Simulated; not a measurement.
# A frame of glassy nearly rigid 75SiO2-25ZnO (mol %) from 1800 K (143 atoms): where an added charge goes, part 2 of 4

Aim: add and remove one electron in a frame of glassy nearly rigid 75SiO2-25ZnO (mol %) from 1800 K (143 atoms), with atoms held and relaxed, and read trapping energy and localisation.

Kohn-Sham DFT, RPBE, PAW (set soft_1), plane waves.

The cell: 39 Si, 13 Zn and 91 O. The starting topology of bonds comes from the classical model. Only the Γ point is sampled, in a cell whose shortest periodic width is 13 Å.

So far. Step 2 (Single point at the start): The r.m.s. force at the start is 2.7 eV/Å. Step 3 (Relaxation): The relaxation converged after 27 steps, 46.4 eV below its start, with a largest force component of 0.036 eV/Å.

### 4. Single point at the relaxed geometry

The electronic structure is read at the final geometry, in a run of its own.

The input, input.yaml:

```yaml
crystal:
  lattice:
    - [12.7717, 0.0, 0.0]
    - [0.0, 12.7717, 0.0]
    - [0.0, 0.0, 12.7717]
  atoms:
    - { symbol: Si, position: [0.26192, 0.01514, 0.8732] }
    - { symbol: Si, position: [0.84124, 0.33912, 0.01816] }
    - { symbol: Si, position: [0.37566, 0.06801, 0.09881] }
    - { symbol: Si, position: [0.49705, 0.41681, 0.9919] }
    - { symbol: Si, position: [0.80464, 0.10658, 0.96893] }
    - { symbol: Si, position: [0.16319, 0.77176, 0.28112] }
    [... 131 atom lines left out ...]
    - { symbol: O, position: [0.31044, 0.04277, 0.98912] }
    - { symbol: O, position: [0.05392, 0.2664, 0.82494] }
    - { symbol: O, position: [0.58254, 0.85813, 0.31991] }
    - { symbol: O, position: [0.51865, 0.91052, 0.69115] }
    - { symbol: O, position: [0.34492, 0.56293, 0.55703] }
    - { symbol: O, position: [0.61502, 0.04748, 0.55799] }
kpoints:
  mp_grid: { grid: [1, 1, 1] }
hamiltonian:
  xc: rpbe
  pseudopotentials: { kind: paw, paw: { folder: soft_1 } }
scf:
  occupations: { method: fermi_dirac, width: 0.155 }
output:
  forces: true
  stress: true
  populations: true
  dos:
    method: { smearing: { sigma: 0.08 } }
    de: 0.1
    projected: { site_lists: { O: [O], Si: [Si], Zn: [Zn] } }
  eigenvalues: true
  write_density: true
  write_potential: true
  volumetric_format: npy
  elf: true
```

Started as:

```bash
$ dft run input.yaml --threads 8 --pin off --max-ram 15872MiB --backend cpu --events-out ev --progress --plain --runs-dir out
```

Numbers of over 12 decimals in the logs are rounded to 6 here.

Output:

```text
[...]
Crystal: 143 atoms, lattice volume = 2083.273 Å³
Basis set: ecut = 420 eV, 40651 PW (Γ), exchange–correlation on 180×180×180 points (8 copies of the dense FFT grid, shifted against one another)
Bands: 585, of which v1, the nominal top of the filled ones, is band 429 counted from 1 (428 counted from 0)
Symmetry: 1 space group operations
[...]
k-points: 1
[...]
SCF iter   1: F=—  HF=-120123.296888 eV  |F-HF|=—  |Δ(HF+E_count)|=         —  Δρ=1.18e-1  dr2=2.46e2  ethr=3.10e-3  ⟨swp⟩=5.0  Hψ=2554  notcnv=0  defer=114
[...]
SCF iter  14: F=-120055.501322 eV  HF=-120055.501322 eV  |F-HF|=2.62e-8  |Δ(HF+E_count)|=   3.43e-8  Δρ=2.24e-6  dr2=6.17e-8  ethr=1.17e-11  ⟨swp⟩=21.0  Hψ=5621  notcnv=0
SCF 1 converged in 14 iterations: F = -120055.501322 eV  dr2 = 6.17e-8
[...]
WARN: The input density's exchange-correlation potential varies sharply where the density is thin. Do not read a vacuum level from v_tot or v_xc, or from such a field of the output density. On a cell that repeats whose density bears no net charge and no dipole along the vacuum's axis use v_es (v_loc + v_h of the components); [...]
SCF converged after 14 iterations
Free energy (F): -120055.501322 eV
[...]
Internal energy: -120055.500676 eV  (E = F + TS)
E sigma→0 (E₀):  -120055.500999 eV
Entropy (-TS):   -0.000646 eV (-0.005 meV/atom)
Fermi energy:    4.320047 eV
[...]
--- Forces (eV/Å), atoms counted from 1 ---
  atom   1  Si    -0.01342085     0.00347321     0.00345101
  atom   2  Si     0.00406557    -0.01473427    -0.00252438
  atom   3  Si     0.02174557    -0.01616366    -0.00809378
  atom   4  Si     0.00009233    -0.00209059    -0.00690668
  atom   5  Si     0.00199180    -0.00913296    -0.00634333
  atom   6  Si    -0.00566485     0.00638488     0.00738314
  atom   7  Si     0.00993759     0.00862267     0.03174679
  atom   8  Si    -0.00974645     0.00957627     0.00397083
  atom   9  Si    -0.00035733    -0.01416855    -0.00532712
  atom  10  Si     0.00729643    -0.00446715    -0.00005374
  atom  11  Si    -0.00676586    -0.01121254    -0.01583230
  atom  12  Si    -0.01183196    -0.02165569     0.00173577
  atom  13  Si    -0.00109421    -0.03493874    -0.00876006
  atom  14  Si    -0.00365871     0.01393865    -0.00096809
[...]
atom 142  O      0.01533487    -0.00848668    -0.03254663
  atom 143  O      0.00373399     0.00899940    -0.00490945
  max |Σ_I F_I| component: 4.81e-5 eV/Å
--- Stress (GPa, compression-positive) ---
       -0.081244      -1.386095      -0.091050
       -1.386096      -0.514931       0.983857
       -0.091051       0.983853       0.164350
  P = ⅓ Tr σ = -0.1439 GPa (-1.439 kbar)
--- Band table (eV) ---
[...]
--- Löwdin populations: 143 sites ---
  site symbol       q [e]
     0     Si      2.2911
     1     Si      2.2891
     2     Si      2.2786
[...]
142      O      6.7791
  spilling = 0.012081 (of n_electrons = 858.000000)
```

Run time: 43 s. Hardware: 8 threads of Arm Neoverse V1, shared host; peak memory 3.3 GiB; 5.5 min of CPU time.

The program notes that the exchange-correlation potential is rough where the density is thin.

Numbers from this run:

```yaml
free_energy: -120055.5013 eV
free_energy_per_atom: -839.5490 eV/atom
scf_cycles: 14
pressure: -0.1439 GPa
r_m_s_force_component: 0.00853 eV/Å
longest_force: 0.04305 eV/Å
fermi_energy: 4.32 eV
spacing_of_highest_filled_and_lowest_empty_level: 3.004 eV
spilling_of_the_projection: 0.01208
```

Löwdin charges by element and coordination (they lack the spilled electrons, 0.072 e an atom on average):

```
element  coordination  atoms  mean charge (e)  spread   least    most
      O           all     91           -0.828  0.0939   -1.01  -0.745
      O             2     75           -0.797  0.0682  -0.978  -0.745
      O             3     16           -0.970  0.0623   -1.01  -0.794
     Si           all     39             1.70  0.0311    1.65    1.75
     Zn           all     13             1.50   0.021    1.45    1.53
     Zn             2      1             1.45       0    1.45    1.45
     Zn             3      8             1.50  0.0125    1.47    1.51
     Zn             4      4             1.52  0.0114    1.50    1.53
```

States in the cell by windows of 1 eV, zero at the Fermi level; the larger projections on atomic orbitals stand beside the total:

```
from (eV)  to (eV)  total    O p  Zn d  Si p
      -10       -9   23.2   15.1   0.5   1.9
       -9       -8   30.6   19.9   2.9   3.8
       -8       -7   93.6   48.5  31.3  11.1
       -7       -6   99.6   25.7  67.6   3.7
       -6       -5   83.9   56.3  14.6   5.9
       -5       -4  100.9   85.7   5.3   4.4
       -4       -3  119.7  109.1   3.6   2.8
       -3       -2   82.4   77.1   2.3   1.1
       -2       -1   16.5   15.3   0.5   0.3
       -1        1    0.0    0.0   0.0   0.0
        1        2    2.0    0.2   0.0   0.0
        2        3    7.7    1.1   0.1   0.5
        3        4   15.1    2.2   0.1   1.3
        4        5   18.7    1.7   0.0   3.2
```

The curve was stored every 0.100 eV, coarse against its broadening of 0.08 eV, so these counts are rough.

Between -22 and -10 eV lie 208 more states.

The levels nearest the highest filled one (over half full), pooled over k-points and spins:

```
level less the highest filled one (eV)  occupation
                                -0.368           2
                                -0.349           2
                                -0.292           2
                                -0.253           2
                                -0.221           2
                                     0           2
                                  3.00           0
                                  3.66           0
                                  3.81           0
                                  4.31           0
                                  4.48           0
                                  4.65           0
```

Electrostatic potential energy in the ab plane at fractional z = 0.210, with atoms of Si and Zn and O within 0.2 Å of it. With pseudopotentials it is smooth inside the atoms' cores, unlike the true potential.

Values in eV, 13 rows by 16 columns, each cell a mean:
```
  9  10  10  10   9  -3  -8   9   9   6   3 -25 -15   5   7   8
  7   9   8   2   3  -7  -1   8   7 -14 -22 -16   2   7  -3  -1
  6   5  -3 -20  -5  -8 -17  -1   7  -9 -21  -6   6   6  -1   0
  8   5   0   4   8   8 -16  -9  -3   3 -22 -19  -7 -16   2   7
  0  -7   1   9   9  10   8  -5 -29  -3   4   3 -20 -30  -2   6
-24 -25   2   9  10  10   9   5   1   5   8   7   4   2   6   0
 -6  -7   6  10  10   9   6  -8  -7   5   8   8   8   9  10   7
  8   6   7   9   9   8   1 -25 -24 -15 -12  -4   3   9  10  10
  7   3   3 -12   3   4  -8 -10  -1   4 -12 -24 -16   7  10  10
  4   6   6  -1 -12 -21  -3   5   8   7 -13 -16  -2   8   9   7
  2   6   6   6  -5 -10   4   8   9   8  -8   3   9   9   7   1
-12 -21   7   9   7   5   6   8   9   9   9   9   8  -2  -2   0
  2  -6   9  10   9   6   5   9   9   9   9   6   2   4   7   8
```
Columns run along a (12.8 Å; values clipped at the 3rd and 97th percentile), rows up along b (12.8 Å). Atoms in or near the plane, at fractional coordinates: Si at (0.64, 0.85), Si at (0.72, 0.33), Si at (0.49, 0.42), Zn at (0.82, 0.67), O at (0.73, 0.94), O at (0.07, 0.08), O at (0.68, 0.72), O at (0.42, 0.75).

ELF in the ab plane at fractional z = 0.210, with atoms of Si and Zn and O within 0.2 Å of it. It is the smooth field of the valence electrons, not physical close to the nuclei.

Ten even steps from '0' (0.00) to '9' (0.85), each cell a mean:
```
011110000048999961000015898885100000
000000011015899740000115985895002331
101100366422454200001112799962047885
111103799974134431002213234310279996
101114898873379986101125663100147875
000122588741597688311269997310012221
003565223201599886211388679311110000
026898620000367631111169996100011121
337998631000011111111124542100013666
623664210000000001111000000111126898
422111000000001111100000000000136887
356421000000001222110123100000013332
588631000000001222124788620000000001
577630001100001212248999831234310001
123311367620035653158989842455420000
221115899841379997324566422354310012
875216999952489998300124432122100158
986203687531257886101479986210000269
652000111256632221002799997200000036
222221002699962000001589995003564212
688873102788852000000146641027998623
886797200355421000000000000037999623
798997300000122100000000011114787412
478874100025788630000002577642222000
```
Columns run along a (12.8 Å), rows up along b (12.8 Å). Atoms in or near the plane, at fractional coordinates: Si at (0.64, 0.85), Si at (0.72, 0.33), Si at (0.49, 0.42), Zn at (0.82, 0.67), O at (0.73, 0.94), O at (0.07, 0.08), O at (0.68, 0.72), O at (0.42, 0.75).

Between filled and empty levels lie 3.00 eV (at Γ alone); a semilocal functional tends to put such gaps too low. In a disordered cell it changes from sample to sample, and tail or defect levels can set it. Mean Löwdin charges: O -0.83, Si +1.70, Zn +1.50 e (they miss 1.2 % of the electrons, so they add up to more than the cell's charge).

### 5. An extra electron, atoms held

The electron count changes by one with the atoms held: a vertical process, on a uniform background, with spin and a narrow Fermi–Dirac smearing. Its energy against the neutral cell hangs on the program's zero of potential.

The input, input.yaml:

```yaml
crystal:
  lattice:
    - [12.7717, 0.0, 0.0]
    - [0.0, 12.7717, 0.0]
    - [0.0, 0.0, 12.7717]
  atoms:
    [... the 143 atom lines of step 4 ...]
total_charge: -1
kpoints:
  mp_grid: { grid: [1, 1, 1] }
hamiltonian:
  xc: rpbe
  pseudopotentials: { kind: paw, paw: { folder: soft_1 } }
scf:
  occupations: { method: fermi_dirac, width: 0.01 }
  lower_state_search: "off"
output:
  forces: true
  stress: true
  populations: true
  dos:
    method: { smearing: { sigma: 0.15 } }
    de: 0.1
    projected: { site_lists: { O: [O], Si: [Si], Zn: [Zn] } }
  eigenvalues: true
  write_density: true
  write_potential: true
  volumetric_format: npy
magnetization:
  spin_polarized: true
  initial_magnetization: 1
```

Output:

```text
[...]
Crystal: 143 atoms, lattice volume = 2083.273 Å³
Basis set: ecut = 420 eV, 40651 PW (Γ), exchange–correlation on 180×180×180 points (8 copies of the dense FFT grid, shifted against one another)
Bands: 573, of which v1, the nominal top of the filled ones, is band 430 counted from 1 (429 counted from 0)
Symmetry: 1 space group operations
[...]
k-points: 1
[...]
Starting moments: Σ|m| = 1 μB on 143 of 143 sites
[...]
SCF iter   1: F=—  HF=-120113.889277 eV  |F-HF|=—  |Δ(HF+E_count)|=         —  Δρ=5.80e-2 (↑5.75e-2 ↓5.80e-2)  dr2=2.37e2  dr2_m=1.12e-2  M=1.000 μB ∫|m|=1.008 μB  β_m=1.00  ethr=3.10e-3  ⟨swp⟩=6.0  Hψ=5094  notcnv=0  defer=97
[...]
spin=Collinear: Resta preconditioning applied to the charge; magnetization (m = ρ↑ − ρ↓) channel mixes plain (no charge-response kernel on spin).
SCF iter   2: F=—  HF=-120060.793826 eV  |F-HF|=—  |Δ(HF+E_count)|=         —  Δρ=2.80e-2 (↑2.79e-2 ↓2.80e-2)  dr2=5.92e1  dr2_m=8.07e-4  M=0.945 μB ∫|m|=0.992 μB  β_m=0.30  ethr=3.10e-3  ⟨swp⟩=3.0  Hψ=2150  notcnv=0  defer=278
[...]
SCF iter   8: F=—  HF=-120049.673743 eV  |F-HF|=—  |Δ(HF+E_count)|=   4.31e-3  Δρ=3.08e-4 (↑2.92e-4 ↓3.08e-4)  dr2=4.05e-3  dr2_m=7.77e-5  M=0.911 μB ∫|m|=0.967 μB  β_m=0.30  ethr=1.23e-6  ⟨swp⟩=2.0  Hψ=897  notcnv=0  defer=268
[...]
spin-set hold released at iteration 8 (site moments contracting): the magnetisation degrees of freedom join the quasi-Newton model from the next iteration; the mixer history was flushed
SCF iter   9: F=—  HF=-120049.677958 eV  |F-HF|=—  |Δ(HF+E_count)|=   4.21e-3  Δρ=2.41e-4 (↑2.29e-4 ↓2.41e-4)  dr2=2.65e-3  dr2_m=4.54e-5  M=0.910 μB ∫|m|=0.967 μB  β_m=0.62  ethr=4.71e-7  ⟨swp⟩=2.5  Hψ=1228  notcnv=0  defer=268
[...]
SCF iter  17: F=-120049.682338 eV  HF=-120049.682338 eV  |F-HF|=9.31e-10  |Δ(HF+E_count)|=   2.74e-8  Δρ=3.19e-7 (↑3.07e-7 ↓3.19e-7)  dr2=5.92e-9  dr2_m=2.91e-10  M=0.897 μB ∫|m|=0.955 μB  ethr=2.74e-12  ⟨swp⟩=6.5  Hψ=6704  notcnv=0
SCF 1 converged in 17 iterations: F = -120049.682338 eV  dr2 = 5.92e-9
[...]
SCF converged after 17 iterations
Magnetization: 0.8969 μB (429.9485 up, 429.0515 down)
Absolute magnetization: 0.9673 μB (∫|ρ↑−ρ↓|, with the PAW one-centre terms)
[...]
Per-site moments (μB) at R_I (Å): [(0.000479616, 0.674090), (0.000182151, 0.677388), (0.000309826, 0.671950), (0.000401743, 0.660253), (0.000397366, 0.659878), [...]
Free energy (F): -120049.682338 eV
[...]
Internal energy: -120049.678278 eV  (E = F + TS)
E sigma→0 (E₀):  -120049.680308 eV
Entropy (-TS):   -0.004060 eV (-0.028 meV/atom)
Fermi energy:    5.897505 eV
[...]
--- Forces (eV/Å), atoms counted from 1 ---
  atom   1  Si     0.04621751    -0.13232420    -0.19194767
  atom   2  Si    -0.03479036     0.00228925    -0.00592260
  atom   3  Si     0.01061249    -0.11361109    -0.02962199
  atom   4  Si     0.05219659     0.14861174    -0.05167241
  atom   5  Si     0.03318958    -0.09565109    -0.12351801
  atom   6  Si     0.01034562     0.06234966     0.15787457
  atom   7  Si     0.07354097     0.01314634     0.12252479
  atom   8  Si    -0.09082747     0.11189686    -0.00404831
  atom   9  Si    -0.00092558    -0.08920459     0.10439225
  atom  10  Si     0.01770528    -0.10078710    -0.06015554
  atom  11  Si    -0.03879139    -0.08606768     0.15072825
  atom  12  Si    -0.04822278     0.14316374    -0.03123934
  atom  13  Si    -0.06105013    -0.14905285     0.11332710
  atom  14  Si     0.05706898     0.21947651    -0.08318657
[...]
atom 142  O     -0.07406614    -0.06554430    -0.02451551
  atom 143  O     -0.00666691     0.13393940    -0.10950909
  max |Σ_I F_I| component: 3.95e-5 eV/Å
--- Stress (GPa, compression-positive) ---
        0.186609      -1.324120      -0.080932
       -1.324122      -0.142679       0.924439
       -0.080933       0.924435       0.404898
  P = ⅓ Tr σ = 0.1496 GPa (1.496 kbar)
--- Band table (eV) ---
[...]
--- Löwdin populations: 143 sites ---
  site symbol       q [e]    m [muB]
     0     Si      2.2974     0.0046
     1     Si      2.2936     0.0015
     2     Si      2.2837     0.0024
[...]
142      O      6.7813     0.0009
  spilling = 0.012120 (of n_electrons = 859.000000)
```

Run time: 96 s. Hardware: 8 threads; peak memory 5.7 GiB; 13 min of CPU time.

An extra electron, atoms held: the energy stands 5.82 eV above that of the reference, with a moment of 0.90 μB.

The levels nearest the highest filled one (over half full), pooled over k-points and spins:

```
level less the highest filled one (eV)  occupation
                                 -3.36           1
                                 -3.16           1
                                 -3.15           1
                                     0       0.948
                                0.0583       0.052
                                 0.736           0
                                 0.784           0
                                 0.835           0
```

Spin density in the ab plane at fractional z = 0.210, with atoms of Si and Zn and O within 0.2 Å of it.

Values in units of 1e-3 e/Å³, 13 rows by 16 columns, each cell a mean:
```
0.1 0.1 0.1 0.0 0.0 0.0 0.0 0.0 0.1 0.3 0.1 0.7 0.4 0.2 0.2 0.2
0.2 0.1 0.1 0.0 0.1 0.5 0.4 0.1 0.2 0.6 0.3 0.5 0.3 0.1 0.1 0.1
0.2 0.2 0.2 0.6 0.4 0.8 0.4 0.9 0.4 1.2 0.4 0.5 0.9 0.9 0.3 0.2
0.2 0.1 0.1 0.0 0.1 0.1 2.0 3.0 2.4 2.0 2.7 3.1 2.1 1.5 1.1 0.4
0.0 0.0 0.0 0.0 0.1 0.1 0.3 2.2 3.7 5.0 0.9 0.8 2.3 1.3 0.5 0.1
0.1 0.1 0.1 0.1 0.1 0.1 0.3 1.6 4.3 3.7 1.1 0.8 1.3 0.7 0.1 0.2
0.1 0.0 0.1 0.1 0.1 0.1 0.4 0.5 0.9 0.5 0.2 0.2 0.3 0.2 0.0 0.1
0.0 0.0 0.1 0.0 0.1 0.1 0.3 0.3 0.1 0.2 0.1 0.1 0.1 0.0 0.0 0.0
0.1 0.1 0.1 0.0 0.0 0.1 0.1 0.0 0.2 0.1 0.1 0.1 0.1 0.0 0.0 0.0
0.0 0.1 0.1 0.0 0.1 0.2 0.1 0.0 0.1 0.0 0.1 0.1 0.3 0.1 0.1 0.0
0.0 0.0 0.1 0.1 0.0 0.1 0.2 0.1 0.1 0.0 0.1 0.0 0.1 0.1 0.1 0.1
0.2 1.0 0.0 0.1 0.0 0.0 0.1 0.1 0.1 0.1 0.1 0.1 0.1 0.0 0.0 0.1
0.0 0.0 0.0 0.0 0.0 0.0 0.0 0.1 0.1 0.1 0.1 0.2 0.3 0.2 0.1 0.1
```
Columns run along a (12.8 Å), rows up along b (12.8 Å). Atoms in or near the plane, at fractional coordinates: Si at (0.64, 0.85), Si at (0.72, 0.33), Si at (0.49, 0.42), Zn at (0.82, 0.67), O at (0.73, 0.94), O at (0.07, 0.08), O at (0.68, 0.72), O at (0.42, 0.75).

(Part 2 of 4 ends here.)

[Logs are printed without paths, hosts, clocks, repeated set-up lines and the standing remarks that a program may print on its own settings, such as how far it seeks lower states.]

[Hosts, paths, dates, database ids (printed as entryN), source tags and the programs' standing remarks are cut or masked in the printed files.]
